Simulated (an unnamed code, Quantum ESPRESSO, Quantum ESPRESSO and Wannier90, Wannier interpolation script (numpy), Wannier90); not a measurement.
## Spin Hall response of 2H PtSeTe monolayer

Wanted: a Wannier model of 2H PtSeTe monolayer with spin–orbit coupling and its spin Hall conductivity.

Main program and level: Quantum ESPRESSO and Wannier90; PBE, plane waves, spinors with spin–orbit coupling; Wannier interpolation.

## 1. The starting structure

The cell holds 3 atoms: 1 Pt, 1 Se and 1 Te. Its edges and angles: a = 3.376 Å, b = 3.376 Å, c = 16.430 Å, α = 90.0°, β = 90.0°, γ = 120.0°. own sheet built from covalent radii, 13 A of vacuum; start for a relaxation. Vacuum lies along c.

As a file:

```cif
data_structure
_symmetry_space_group_name_H-M 'P 1'
_symmetry_Int_Tables_number 1
_cell_length_a 3.3761
_cell_length_b 3.3761
_cell_length_c 16.4300
_cell_angle_alpha 90.000
_cell_angle_beta 90.000
_cell_angle_gamma 120.000
_cell_volume 162.18
loop_
_atom_site_label
_atom_site_type_symbol
_atom_site_fract_x
_atom_site_fract_y
_atom_site_fract_z
_atom_site_occupancy
Pt1 Pt 0.00000 0.00000 0.50543 1
Se2 Se 0.33333 0.66667 0.60156 1
Te3 Te 0.33333 0.66667 0.39302 1
```

 

## 2. Coarse relaxation

The built sheet is only a guess, so atoms and in-plane cell are relaxed first, cheaply: no spin–orbit coupling and a coarse mesh. The height of the cell is held.

File input.yaml:

```yaml
crystal:
  lattice:
    - [3.3761, 0.0, 0.0]
    - [-1.68805, 2.923788, 0.0]
    - [0.0, 0.0, 16.43]
  atoms:
    - { symbol: Pt, position: [0.0, 0.0, 0.50542513] }
    - { symbol: Se, position: [0.33333333, 0.66666667, 0.60155846] }
    - { symbol: Te, position: [0.33333333, 0.66666667, 0.39301641] }
kpoints:
  mp_grid: { grid: [6, 6, 1] }
scf:
  occupations: { method: fermi_dirac, width: 0.05 }
  max_iter: 100
hamiltonian:
  xc: pbe
relax:
  adjacent_minimum: "off"
  f_tol: 0.05
  max_steps: 40
  cell: { fix: [c, alpha, beta] }
```

Command:

```sh
dft run input.yaml --threads 4 --pin off --max-ram 10240MiB --backend cpu --events-out ev --progress --plain --runs-dir out
```

Numbers of over 12 decimals in the logs are rounded to 6 here.

Output:

```text
Engine: dft, aarch64-unknown-linux-gnu
Pseudopotentials: kind: paw
Pseudopotential: Pt, paw, valence charge 18, recommended cutoff 420 eV (normal), Pt.paw
Pseudopotential: Se, paw, valence charge 16, recommended cutoff 420 eV (normal), Se.paw
Pseudopotential: Te, paw, valence charge 16, recommended cutoff 420 eV (normal), Te.paw
Functional definition: PBE
  parameter kappa = 0.804
[...]
F+E_penalty+E_count = -24972.04101975 eV   max|allowed force component| = 1.560e-2 eV/Å   (the final SCF, on the basis selected at the relaxed cell)
  cell:  # Å, volume = 201.5171 Å³
    - [3.763326, 0, 0]
    - [-1.881663, 3.259136, 0]
    - [0, 0, 16.43]
  atoms:
    - { symbol: Pt, position: [-3.700743401630845e-17, -2.467162295326583e-17, 0.502428] }
    - { symbol: Se, position: [0.333333, 0.666667, 0.591061] }
    - { symbol: Te, position: [0.333333, 0.666667, 0.406511] }
[key lines of the parts left out:]
SCF converged after 7 iterations
Free energy (F): -24972.041020 eV
Fermi energy:    1.523202 eV
P = ⅓ Tr σ = 0.0391 GPa (0.391 kbar)
```

Wall time 16 s (4 threads of Arm Neoverse N1, shared host); peak memory 0.54 GiB.

The steps of the relaxation:

```tsv
step	energy less that of the first step (eV)	largest force component (eV/Å)	pressure (GPa)	volume (Å³)
1	0.0000	0.7190	4.43	162.18
2	-0.2716	0.7880	-0.50	178.78
3	-0.4222	0.3440	-0.01	191.15
4	-0.4506	0.3106	0.22	198.70
5	-0.4569	0.1952	0.10	200.28
6	-0.4610	0.0091	-0.06	200.44
7	-0.4612	0.0014	-0.02	199.95
8*	-0.4702	0.0030	0.08	199.95
9	-0.4708	0.0156	0.04	201.52
10*	-0.4709	0.0156	0.04	201.52
```

Relaxation steps marked * repeat the geometry before them on a plane-wave basis chosen anew for their cell, so energy and pressure can jump there.

Forces are held to the 6 operations that the run works with; a distortion that breaks them can't arise in this run.

```tsv
cell as run	before	after	change
a (Å)	3.376	3.763	+11.5 %
b (Å)	3.376	3.763	+11.5 %
```

The atoms that moved most (Å, along periodic axes as changes of fractional coordinates times the final cell, across vacuum about the mean position):

```tsv
atom	dx	dy	dz	length
Te3	0.000	0.000	0.222	0.222
Se2	0.000	0.000	-0.172	0.172
Pt1	0.000	0.000	-0.049	0.049
```

The relaxed structure:

```
Pt Se Te
1.0
     3.76333    0.00000    0.00000
    -1.88166    3.25914    0.00000
     0.00000    0.00000   16.43000
Pt Se Te
1 1 1
Direct
  0.00000 0.00000 0.50243
  0.33333 0.66667 0.59106
  0.33333 0.66667 0.40651
```

## 3. Relaxation

A finer mesh and a tighter force limit finish the relaxation; a new start also renews the basis for the changed cell.

File input.yaml:

```yaml
crystal:
  lattice:
    - [3.7633259166, 0.0, 0.0]
    - [-1.8816629583, 3.2591358465, 0.0]
    - [0.0, 0.0, 16.43]
  atoms:
    - { symbol: Pt, position: [0.0, 0.0, 0.502428145] }
    - { symbol: Se, position: [0.3333333333, 0.6666666667, 0.5910608545] }
    - { symbol: Te, position: [0.3333333333, 0.6666666667, 0.4065110006] }
kpoints:
  mp_grid: { grid: [7, 7, 1] }
scf:
  occupations: { method: fermi_dirac, width: 0.05 }
  max_iter: 100
hamiltonian:
  xc: pbe
relax:
  adjacent_minimum: "off"
  f_tol: 0.01
  max_steps: 60
  cell: { fix: [c, alpha, beta] }
```

Output:

```text
[...]
Crystal: 3 atoms, lattice volume = 201.517 Å³
Basis set: ecut = 420 eV, 3931 PW (Γ), exchange–correlation on 54×54×240 points (8 copies of the dense FFT grid, shifted against one another)
Bands: 30, of which v1, the nominal top of the filled ones, is band 25 counted from 1 (24 counted from 0)
Symmetry: 6 space group operations
[...]
k-points: 8 of 49 (time reversal used)
[...]
-0.000000      -0.000000      -0.000106
  P = ⅓ Tr σ = 0.0018 GPa (0.018 kbar)
--- Relaxed structure (5 steps of the walk, 5 accepted, 1 SCFs on fresh bases) ---
[...]
cell:  # Å, volume = 205.6258 Å³
    - [3.801497, 0, 0]
    - [-1.900749, 3.292193, 0]
    - [0, 0, 16.43]
  atoms:
    - { symbol: Pt, position: [0, -3.700743415524894e-17, 0.501371] }
    - { symbol: Se, position: [0.333333, 0.666667, 0.589771] }
    - { symbol: Te, position: [0.333333, 0.666667, 0.408858] }
[key lines of the parts left out:]
SCF converged after 7 iterations
Free energy (F): -24972.058884 eV
Fermi energy:    1.545568 eV
```

Wall time 11 s (4 threads); peak memory 0.55 GiB; 39 s of CPU time.

The steps of the relaxation:

```tsv
step	energy less that of the first step (eV)	largest force component (eV/Å)	pressure (GPa)	volume (Å³)
1	0.0000	0.1352	0.00	201.52
2	-0.0025	0.1508	0.34	203.97
3	-0.0045	0.0540	-0.05	205.89
4	-0.0048	0.0129	0.01	205.57
5	-0.0048	0.0022	0.00	205.63
6*	-0.0051	0.0021	0.00	205.63
```

Relaxation steps marked * repeat the geometry before them on a plane-wave basis chosen anew for their cell, so energy and pressure can jump there.

Forces are held to the 6 operations that the run works with; a distortion that breaks them can't arise in this run.

```tsv
cell as run	before	after	change
a (Å)	3.763	3.801	+1.0 %
b (Å)	3.763	3.801	+1.0 %
```

The atoms that moved most (Å, along periodic axes as changes of fractional coordinates times the final cell, across vacuum about the mean position):

```tsv
atom	dx	dy	dz	length
Te3	0.000	0.000	0.039	0.039
Se2	0.000	0.000	-0.021	0.021
Pt1	0.000	0.000	-0.017	0.017
```

The relaxed structure:

```
Pt Se Te
1.0
     3.80150    0.00000    0.00000
    -1.90075    3.29219    0.00000
     0.00000    0.00000   16.43000
Pt Se Te
1 1 1
Direct
  0.00000 0.00000 0.50137
  0.33333 0.66667 0.58977
  0.33333 0.66667 0.40886
```

The relaxations use PAW potentials, the runs below norm-conserving ones.

## 4. SCF on spinors

A spin Hall current needs spin–orbit coupling here, so the states are spinors from the start. The run fixes the density and the energy scale for the windows of the Wannier step.

File scf.in:

```
&control
  calculation = 'scf', prefix = 'w', outdir = './tmp', pseudo_dir = './pseudo'
/
&system
  ibrav = 0, nat = 3, ntyp = 3
  ecutwfc = 73
  occupations = 'smearing', smearing = 'fd', degauss = 0.003675
  nbnd = 59
  noncolin = .true., lspinorb = .true.
/
&electrons
  conv_thr = 1e-09, mixing_beta = 0.4, mixing_mode = 'plain', electron_maxstep = 100
/
CELL_PARAMETERS angstrom
 3.80149706 -0.00000000 0.00000000
 -1.90074853 3.29219303 0.00000000
 0.00000000 0.00000000 16.43000000
ATOMIC_SPECIES
 Pt 1.0 Pt.upf
 Se 1.0 Se.upf
 Te 1.0 Te.upf
ATOMIC_POSITIONS crystal
 Pt -0.00000000 -0.00000000 0.50137142
 Se 0.33333333 0.66666667 0.58977100
 Te 0.33333333 0.66666667 0.40885758
K_POINTS automatic
 6 6 1 0 0 0
```

Command:

```sh
OMP_NUM_THREADS=1 mpirun -n 4 pw.x -nk 4 -in scf.in > scf.out
```

Output:

```text
[excerpt: banner, timings and solver notes left out]
Program PWSCF v.7.5 starts
     bravais-lattice index     =            0
     lattice parameter (alat)  =       7.1838  a.u.
     unit-cell volume          =    1387.6314 (a.u.)^3
     number of atoms/cell      =            3
     number of atomic types    =            3
     number of electrons       =        50.00
     number of Kohn-Sham states=           59
     kinetic-energy cutoff     =      73.0000  Ry
     charge density cutoff     =     292.0000  Ry
     scf convergence threshold =      1.0E-09
     mixing beta               =       0.4000
     number of iterations used =            8  plain     mixing
     Exchange-correlation= PBE
                           (   1   4   3   4   0   0   0)
     Non magnetic calculation with spin-orbit
     celldm(1)=   7.183788  celldm(2)=   0.000000  celldm(3)=   0.000000
     celldm(4)=   0.000000  celldm(5)=   0.000000  celldm(6)=   0.000000
     crystal axes: (cart. coord. in units of alat)
               a(1) = (   1.000000  -0.000000   0.000000 )
               a(2) = (  -0.500000   0.866025   0.000000 )
               a(3) = (   0.000000   0.000000   4.321982 )
     reciprocal axes: (cart. coord. in units 2 pi/alat)
               b(1) = (  1.000000  0.577350 -0.000000 )
               b(2) = (  0.000000  1.154701 -0.000000 )
               b(3) = ( -0.000000 -0.000000  0.231375 )
     PseudoPot. # 1 for Pt read from file:
     ./pseudo/Pt.upf
     Pseudo is Norm-conserving + core correction, Zval = 18.0
     Generated using ONCVPSP code by D. R. Hamann
     PseudoPot. # 2 for Se read from file:
     ./pseudo/Se.upf
     Pseudo is Norm-conserving + core correction, Zval = 16.0
     Generated using ONCVPSP code by D. R. Hamann
     PseudoPot. # 3 for Te read from file:
     ./pseudo/Te.upf
     Pseudo is Norm-conserving + core correction, Zval = 16.0
     Generated using ONCVPSP code by D. R. Hamann
     atomic species   valence    mass     pseudopotential
     Pt               18.00     1.00000     Pt( 1.00)
     Se               16.00     1.00000     Se( 1.00)
     Te               16.00     1.00000     Te( 1.00)
      6 Sym. Ops. (no inversion) found
   Cartesian axes
     site n.     atom                  positions (alat units)
         1        Pt     tau(   1) = (   0.0000000   0.0000000   2.1669180  )
[... cut ...]
    -4.3299  -4.2955  -3.8276  -3.7389  -3.4283  -3.3861  -3.0904  -2.9524
    -2.5417  -2.4510  -1.7491  -1.5330  -0.2024  -0.1258   0.2528   0.3894
     0.7205   0.9139   1.4883   1.6991   2.6395   2.7707   5.7576   5.8659
     6.1486   6.1736   6.9629
          k = 0.1667 0.4811 0.0000 ( 14623 PWs)   bands (ev):
   -97.1580 -97.1580 -62.4534 -62.4533 -47.6095 -47.6070 -47.4365 -47.4256
   -47.3405 -47.3329 -47.3302 -47.3253 -46.4502 -46.4496 -46.4451 -46.4445
   -46.4363 -46.4359 -37.0426 -37.0419 -37.0347 -37.0342 -35.5796 -35.5792
   -35.5743 -35.5737 -35.5674 -35.5671 -11.9235 -11.8854 -10.0914 -10.0617
    -4.7474  -4.6829  -4.0133  -3.8730  -3.5116  -3.2944  -2.9016  -2.7960
    -2.2872  -2.1902  -2.0929  -1.6324  -1.1419  -1.0695  -0.8068  -0.6571
     0.1257   0.5873   2.0535   2.0955   2.8069   2.8227   4.8669   4.9959
     6.9780   7.1817   7.5412
          k = 0.3333 0.5774 0.0000 ( 14610 PWs)   bands (ev):
   -97.1580 -97.1580 -62.4535 -62.4534 -47.6101 -47.6072 -47.4391 -47.4227
   -47.3418 -47.3331 -47.3277 -47.3277 -46.4503 -46.4493 -46.4454 -46.4445
   -46.4360 -46.4357 -37.0424 -37.0414 -37.0347 -37.0340 -35.5784 -35.5782
   -35.5749 -35.5740 -35.5673 -35.5669 -11.8133 -11.7569  -9.9639  -9.9248
    -4.5540  -4.4342  -4.2599  -4.2378  -3.3379  -3.0330  -3.0322  -3.0243
    -2.4431  -2.4047  -1.9471  -1.7424  -1.4346  -1.3212  -1.2163  -1.1658
     0.0754   0.7916   1.7867   1.9132   2.7983   2.9640   5.2976   5.4278
     5.7940   6.0719   8.6424
     the Fermi energy is     1.6194 ev
!    total energy              =    -713.67114734 Ry
     estimated scf accuracy    <          6.4E-10 Ry
     smearing contrib. (-TS)   =      -0.00143923 Ry
     internal energy E=F+TS    =    -713.66970811 Ry
     The total energy is F=E-TS. E is the sum of the following terms:
     one-electron contribution =   -2250.32655536 Ry
     hartree contribution      =    1121.99831143 Ry
     xc contribution           =    -145.24363339 Ry
     ewald contribution        =     559.90216921 Ry
     convergence has been achieved in  11 iterations
     XML data file, charge density, pseudopotentials, collected wavefunctions
     Called by init_run:
     Called by electrons:
     Called by c_bands:
     Called by *egterg:
     Called by h_psi:
     General routines
     Parallel routines
=------------------------------------------------------------------------------=
   JOB DONE.
=------------------------------------------------------------------------------=
=------------------------------------------------------------------------------=
   JOB DONE.
=------------------------------------------------------------------------------=
```

Read from the output:

```yaml
fermi_energy: 1.619 eV
```

The run, held to time reversal, converged; its Fermi energy lies at 1.62 eV on this program's zero.

## 5. States along a path

A path that lies mostly off the mesh serves as the test of the interpolation.

File bands.in:

```
&control
  calculation = 'bands', prefix = 'w', outdir = './tmp', pseudo_dir = './pseudo', verbosity = 'low'
/
&system
  ibrav = 0, nat = 3, ntyp = 3
  ecutwfc = 73
  occupations = 'smearing', smearing = 'fd', degauss = 0.003675
  nbnd = 59
  noncolin = .true., lspinorb = .true.
/
&electrons
  conv_thr = 1e-09, mixing_beta = 0.4, mixing_mode = 'plain', electron_maxstep = 100, diago_full_acc = .true.
/
CELL_PARAMETERS angstrom
 3.80149706 -0.00000000 0.00000000
 -1.90074853 3.29219303 0.00000000
 0.00000000 0.00000000 16.43000000
ATOMIC_SPECIES
 Pt 1.0 Pt.upf
 Se 1.0 Se.upf
 Te 1.0 Te.upf
ATOMIC_POSITIONS crystal
 Pt -0.00000000 -0.00000000 0.50137142
 Se 0.33333333 0.66666667 0.58977100
 Te 0.33333333 0.66666667 0.40885758
K_POINTS crystal_b
4
 0.00000000 0.00000000 0.00000000 10
 0.50000000 -0.00000000 0.00000000 10
 0.33333333 0.33333333 0.00000000 10
 0.00000000 0.00000000 0.00000000 10
```

Command:

```sh
OMP_NUM_THREADS=1 mpirun -n 4 pw.x -nk 4 -in bands.in > bands.out
```

Output:

```text
[excerpt: banner, timings and solver notes left out]
[banner, memory and clock lines left out]
     bravais-lattice index     =            0
     lattice parameter (alat)  =       7.1838  a.u.
     unit-cell volume          =    1387.6314 (a.u.)^3
     number of atoms/cell      =            3
     number of atomic types    =            3
     number of electrons       =        50.00
     number of Kohn-Sham states=           59
     kinetic-energy cutoff     =      73.0000  Ry
     charge density cutoff     =     292.0000  Ry
     Exchange-correlation= PBE
[...]
-47.3416 -47.3416 -47.3191 -47.3191 -46.4509 -46.4509 -46.4440 -46.4440
   -46.4369 -46.4369 -37.0447 -37.0447 -37.0356 -37.0356 -35.5836 -35.5836
   -35.5737 -35.5737 -35.5700 -35.5700 -12.8061 -12.8061 -10.8086 -10.8086
    -4.5410  -4.5410  -3.6784  -3.6784  -3.0459  -3.0459  -3.0132  -3.0132
    -2.2832  -2.2832  -0.8934  -0.8934   0.3307   0.3307   1.8466   1.8466
     2.0226   2.0226   2.5296   2.5296   3.0425   3.0425   4.0137   4.0137
     5.3775   5.3775   5.8864
     XML data file, pseudopotentials, collected wavefunctions
```

## 6. Non-self-consistent run

This interface needs every point of a uniform mesh, without symmetry, and many empty states for the outer window.

File nscf.in:

```
&control
  calculation = 'nscf', prefix = 'w', outdir = './tmp', pseudo_dir = './pseudo', verbosity = 'low'
/
&system
  ibrav = 0, nat = 3, ntyp = 3
  ecutwfc = 73
  occupations = 'smearing', smearing = 'fd', degauss = 0.003675
  nbnd = 122
  noncolin = .true., lspinorb = .true.
  nosym = .true., noinv = .true.
/
&electrons
  conv_thr = 1e-09, mixing_beta = 0.4, mixing_mode = 'plain', electron_maxstep = 100, diago_full_acc = .true.
/
CELL_PARAMETERS angstrom
 3.80149706 -0.00000000 0.00000000
 -1.90074853 3.29219303 0.00000000
 0.00000000 0.00000000 16.43000000
ATOMIC_SPECIES
 Pt 1.0 Pt.upf
 Se 1.0 Se.upf
 Te 1.0 Te.upf
ATOMIC_POSITIONS crystal
 Pt -0.00000000 -0.00000000 0.50137142
 Se 0.33333333 0.66666667 0.58977100
 Te 0.33333333 0.66666667 0.40885758
K_POINTS crystal
16
 0.0000000000 0.0000000000 0.0000000000 0.06250000
 0.0000000000 0.2500000000 0.0000000000 0.06250000
 0.0000000000 0.5000000000 0.0000000000 0.06250000
 ... (the rest of the uniform mesh)
```

Command:

```sh
OMP_NUM_THREADS=1 mpirun -n 4 pw.x -nk 4 -in nscf.in > nscf.out
```

Output:

```text
[excerpt: banner, timings and solver notes left out]
[banner, memory and clock lines left out]
     bravais-lattice index     =            0
     lattice parameter (alat)  =       7.1838  a.u.
     unit-cell volume          =    1387.6314 (a.u.)^3
     number of atoms/cell      =            3
     number of atomic types    =            3
     number of electrons       =        50.00
     number of Kohn-Sham states=          122
     kinetic-energy cutoff     =      73.0000  Ry
     charge density cutoff     =     292.0000  Ry
[...]
13.3711  13.3798  13.5093  13.5165  14.6993  14.8800  15.1878  15.2363
    15.5746  15.8063  16.2615  16.3533  16.4011  16.4753  16.6087  16.6682
    16.8728  16.9269  17.2155  17.2562  17.3239  17.3609  17.7940  17.8789
    18.2022  18.3247  19.3953  19.4643  19.5903  19.6145  19.6956  19.7360
    20.3618  20.3739
     the Fermi energy is     1.6688 ev
     (compare with:     1.6194 eV, computed in scf)
     XML data file, pseudopotentials, collected wavefunctions
```

## 7. The interface to Wannier90

Overlaps between neighbouring points give spreads and the position operator; the spin matrices serve the spin current.

File pw2wan.in:

```
&inputpp
  outdir = './tmp', prefix = 'w', seedname = 'w'
  write_mmn = .true., write_amn = .true., write_spn = .true., spn_formatted = .true.
/
```

Command:

```sh
OMP_NUM_THREADS=1 mpirun -n 4 pw2wannier90.x -in pw2wan.in > pw2wannier90.out
```

Output:

```text
[excerpt: banner, timings and solver notes left out]
[banner, memory and clock lines left out]
     Reading nscf_save data
     ./tmp/w.save/
     IMPORTANT: XC functional enforced from input :
     Exchange-correlation= PBE
                           (   1   4   3   4   0   0   0)
     Any further DFT definition will be discarded
     Please, verify this is what you really want
     Reading collected, re-writing distributed wavefunctions
      Spin CASE ( non-collinear )
  Wannier mode is: standalone
  -----------------
  *** Reading nnkp
  -----------------
[...]
0.000000    0.000000    2.166912  2  1  1    1.000000
[... cut ...]
  *** Compute  A projections
  Number of local k points =       16
  AMN calculated
  ---------------
  *** Compute  M
  ---------------
  Number of local k points =       16
  MMN calculated
  ------------------
  *** Compute  Spin
  ------------------
  Number of local k points =       16
  SPIN calculated
  *** Orbital terms are not computed
  *** SHC terms are not computed
  ----------------
  *** Write bands
  ----------------
  *** Plot info is not printed
  *** Parity info is not printed
  ------------
  *** Stop pp
  ------------
     Internal routines:
     Internal routines:
```

(Continued in part 2 of 2.)

[Logs and program files are shortened in this print: banners, set-up blocks, solver, clock and traceback lines can be left out without a mark of their own.]

[Logs are printed without paths, hosts, clocks, repeated set-up lines and the standing remarks that a program may print on its own settings, such as how far it seeks lower states.]

[Hosts, paths, dates, database ids (printed as entryN), source tags and the programs' standing remarks are cut or masked in the printed files.]

[Where a cell is said to come from a database of computed structures, the database is the Materials Project.]

[Lattice constants of own cells that a recipe calls measured were typed without a cited source.]
